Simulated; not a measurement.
# SrEuAl4Si4 (Eu on 50 % of the Sr sites, one arrangement): unfolded bands, part 3 of 3

Wanted: the spectral function A(k,E) of SrEuAl4Si4 (Eu on 50 % of the Sr sites, one arrangement) along the parent's path. Spin–orbit coupling is left out of the bands unless a step names it.

DFT, PBE+U, plane-wave PAW, default files, scalar-relativistic.

So far: Starting point; Relaxing the atoms; Unfolding onto the small cell.

The structure was built from a prototype and need not be the compound's stable phase.

**3. Unfolding onto the small cell (continued)**

Shapes are the site's partial DOS without matrix elements, which overweights lines from ligand s bands. Intensity against emission energy less the core level's binding energy, zero at the Fermi level; read off at these points; 7 of 10 lines; values in % of the unpolarised maximum:

```
emission energy less the core level's binding energy (eV)  Si K-beta  Si K-beta, E along x  Si K-beta, E along y  Si K-beta, E along z  Si L2,3  Al K-beta  Al K-beta, E along x
                                                    -21.0      0.311                 0.292                 0.292                 0.349    0.221      0.378                 0.341
                                                    -20.0      0.520                 0.479                 0.476                 0.603    0.330      0.588                 0.503
                                                    -19.0      0.790                 0.725                 0.716                 0.928    0.486      0.864                 0.719
                                                    -18.0       1.10                 0.998                  1.00                  1.30    0.659       1.19                 0.978
                                                    -17.0       1.64                  1.51                  1.52                  1.90     1.10       1.76                  1.43
                                                    -16.0      0.973                 0.920                 0.919                  1.08    0.720       1.17                  1.02
                                                    -15.0      0.633                 0.606                 0.606                 0.686    0.696      0.950                 0.908
                                                    -14.0      0.592                 0.570                 0.571                 0.636    0.893       1.07                  1.07
                                                    -13.0      0.677                 0.646                 0.647                 0.735     1.31       1.43                  1.46
                                                    -12.0      0.894                 0.830                 0.831                  1.02     2.27       2.20                  2.30
                                                    -11.0       1.48                  1.26                  1.26                  1.90     5.49       4.30                  4.61
                                                    -10.0       3.33                  2.60                  2.60                  4.78     22.6       12.0                  13.4
                                                     -9.0       5.24                  4.70                  4.72                  6.31     45.1       26.1                  29.0
                                                     -8.0       5.09                  5.17                  5.18                  4.91     83.6       42.4                  39.1
                                                     -7.0       5.26                  5.81                  5.82                  4.15     42.7       26.8                  25.7
                                                     -6.0       14.3                  17.3                  17.3                  8.22     9.07       13.7                  13.8
                                                     -5.0       36.3                  42.7                  42.7                  23.5     16.9       24.0                  25.1
                                                     -4.0       46.2                  44.9                  44.9                  48.8     32.5       43.4                  44.3
                                                     -3.0       58.6                  59.3                  59.3                  57.1     10.7       75.0                  72.0
                                                     -2.0       87.2                  85.2                  85.1                  91.3     9.91       88.4                  85.1
                                                     -1.4       98.0                  88.3                  88.5                   117     9.23       69.8                  70.9
                                                     -1.3       99.4                  88.1                  88.7                   121     8.90       66.5                  67.6
                                                     -1.2       99.8                  87.4                  88.1                   124     8.39       62.8                  63.9
                                                     -1.1       99.0                  86.0                  86.7                   124     7.75       58.7                  59.8
                                                     -1.0       96.8                  84.0                  84.6                   122     7.05       54.3                  55.4
                                                      0.0       31.2                  29.6                  28.8                  33.5     2.24       14.8                  16.3
                                                      1.0       6.00                  5.63                  5.58                  6.63    0.483       3.74                  3.80
```

Shapes are the site's partial DOS without matrix elements, which overweights lines from ligand s bands. Emission peaks, by row:

```
                line  energy (eV)  height (%)
           Si K-beta         -1.2         100
Si K-beta, E along x         -1.4       88.34
Si K-beta, E along y        -1.35       88.76
Si K-beta, E along z        -3.75       50.44
Si K-beta, E along z        -1.15       124.7
             Si L2,3        -7.65         100
             Si L2,3        -4.05       32.55
             Si L2,3        -2.45       12.29
           Al K-beta         -7.7       45.45
           Al K-beta         -2.4         100
Al K-beta, E along x        -7.65        41.9
Al K-beta, E along x        -2.35        89.9
Al K-beta, E along y        -7.65       41.94
Al K-beta, E along y        -2.35       89.63
Al K-beta, E along z        -7.75       52.67
Al K-beta, E along z        -2.45       121.5
             Al L2,3        -8.75       44.98
             Al L2,3         -5.2         100
             Al L2,3        -0.15       8.108
```

Recipe: projected DOS times atomic cross section and asymmetry factor (unpolarised light, 60° from the beam), occupied states only, Fermi edge at 300 K, a Lorentzian width of 0.1 eV growing by 0.08 eV per eV of binding energy, and a resolution of 0.45 eV. Curves are cut 10 eV under the photon energy, above any shell that the free atom's threshold puts out of reach, or at the lower edge of the window: 11.2 eV at 21.2 eV, 21.1 eV at 100 eV, 21.1 eV at 1486.7 eV, 21.1 eV at 5950 eV and 21.1 eV at 9251.7 eV. A star in tables and legends marks shells that hold the states left over by the projection (0.9 % of the filled ones), a stand-in for orbitals that the files don't project on. Matrix elements of the solid and inelastic losses aren't modelled, nor non-dipole terms, which matter above 3 keV.

How the area divides among the shells (%):

```csv
shell,21.2 eV,100 eV,1486.7 eV,5950 eV,9251.7 eV
Al 3s,5.4,2.3,2.8,2.9,2.7
Al 3p,5.0,4.0,0.7,0.2,0.1
Eu 5p,0.0,3.8,24.0,53.6,60.6
Eu 5d,41.9,0.3,2.1,1.7,1.3
Eu 4f,15.1,68.3,36.5,5.6,2.6
Si 3s,6.9,5.1,6.5,7.2,6.9
Si 3p,19.4,12.2,2.7,0.8,0.5
Sr 4p,0.0,3.8,24.1,27.1,24.1
Sr 4d*,5.6,0.1,0.1,0.0,0.0
```

Cross sections used, in Mb an electron:

```
 shell  21.2 eV  100 eV  1486.7 eV  5950 eV  9251.7 eV
 Al 3s     0.15   0.053     3.5e-4   1.0e-5     2.9e-6
 Al 3p    0.070   0.040     4.0e-5   3.1e-7     5.9e-8
 Eu 5p        -   0.055     0.0017   1.1e-4     3.8e-5
 Eu 5d      2.6   0.013     5.5e-4   1.3e-5     2.9e-6
 Eu 4f     0.21    0.80     0.0022   9.9e-6     1.4e-6
 Si 3s     0.13   0.076     5.3e-4   1.6e-5     4.8e-6
 Si 3p     0.15   0.070     8.8e-5   7.5e-7     1.4e-7
 Sr 4p        -   0.056     0.0018   5.6e-5     1.5e-5
Sr 4d*      2.5   0.023     2.4e-4   1.8e-6     3.2e-7
```

States with weight above 0.08 nearest the zero at M of the zone, within the window kept, -8.8 to 2.5 eV (levels that the program groups as degenerate share a row):

| E (eV) | weight, total | spin |
| --- | --- | --- |
| -1.94 | 0.50 | up |
| -1.91 | 0.51 | up |
| -1.87 | 0.50 | up |
| -1.83 | 0.53 | up |
| -1.77 | 0.59 | up |
| -1.23 | 0.99 | up |
| -1.19 | 1.00 | down |
| -0.26 | 0.99 | up |
| -0.17 | 1.00 | down |
| 1.90 | 0.92 | up |

States with weight above 0.08 nearest the zero at A of the zone, within the window kept, -8.8 to 2.5 eV (levels that the program groups as degenerate share a row):

```
E (eV)  weight, total  spin
 -1.04           1.00  down
 -0.92           0.95    up
 -0.92           0.95    up
 -0.41           0.91    up
 -0.40           0.99    up
 -0.34           0.99  down
 -0.34           1.00  down
 -0.25           0.10    up
  0.40           1.00    up
  0.42           1.00  down
```

The largest force component on a free atom is 0.016 eV/Å, so the atoms are at rest for these settings too. At the Fermi level the DOS is 3.35 states/eV a cell, and on the broadened curves Si 3p holds 50 % of the total there.

**4. Outcome**

```json
{
 "least gap of the main run, on its meshes and path": "under 0.05 eV or none",
 "weight of the stored levels near the edges (6 eV each way at most) held by levels of under half a state": "10 %, in 8.8 levels a point",
 "strongest listed peak within 13 eV of the zero, at 1486.7 eV": "1.9 eV binding, mostly Eu 4f",
 "strongest listed peak within 13 eV of the zero, at 21.2 eV": "1.9 eV binding, mostly Eu 4f",
 "Eu 4f centre of the filled part": "-1.93 eV (7.0 states an atom)"
}
```

What this shows: In SrEuAl4Si4 (Eu on 50 % of the Sr sites, one arrangement), 76 % of the unfolded weight of the stored levels near the edges (6 eV each way at most) lies in levels of weight 0.8 or more, which follow one band of the small cell, and 10 % in levels under 0.5 (counting the strongest levels, 40 or so a point); close or degenerate levels can share a band's weight without a visible splitting, and the cell has no clear gap on its mesh. At 21.2 eV the valence spectrum has its highest listed peaks within 10.8 eV at 1.9 eV (Eu 4f) and 4.0 eV (mixed, Eu 5d leading). At 1486.7 eV the valence spectrum has its highest listed peak within 13 eV at 1.9 eV (Eu 4f). The shell named is the one with most of the intensity, cross sections included, not always the one with most states there. The state is magnetic, reached from one typed start; no other magnetic start was tried. Band theory can't give the multiplets or the screened and unscreened peaks that open f shells show in photoemission, so the f part is a rough guide. Spin–orbit coupling is left out, which matters for the heavy atoms here. Point labels of the unfolded spectra are those of the small cell's ideal zone; band tables of other cells use their own zones, and a strained cell shifts the points a little. One cell of 20 atoms and one direction of each star were sampled; over many such cells the split levels would merge into broadened bands.

What the underlying runs cost (PBE+U, spin-polarised, SrEuAl4Si4, 20 atoms, k-mesh 6×4×4, cutoff 420 eV), all on 4 threads of Intel Xeon Platinum 8375C at 2.90GHz (Ice Lake), shared host:

| run | wall time |
| --- | --- |
| relaxation of atoms | 7.7 min |
| SCF, states at listed k-points, fields at the nuclei and DOS | 6.2 min |

[Logs are printed without paths, hosts, clocks, repeated set-up lines and the standing remarks that a program may print on its own settings, such as how far it seeks lower states.]

[Hosts, paths, dates, database ids (printed as entryN), source tags and the programs' standing remarks are cut or masked in the printed files.]

[Maps of the electrostatic potential energy from the program leave out the sawtooth potential of an applied field or a dipole correction, so their vacuum need not be flat; work functions include it.]
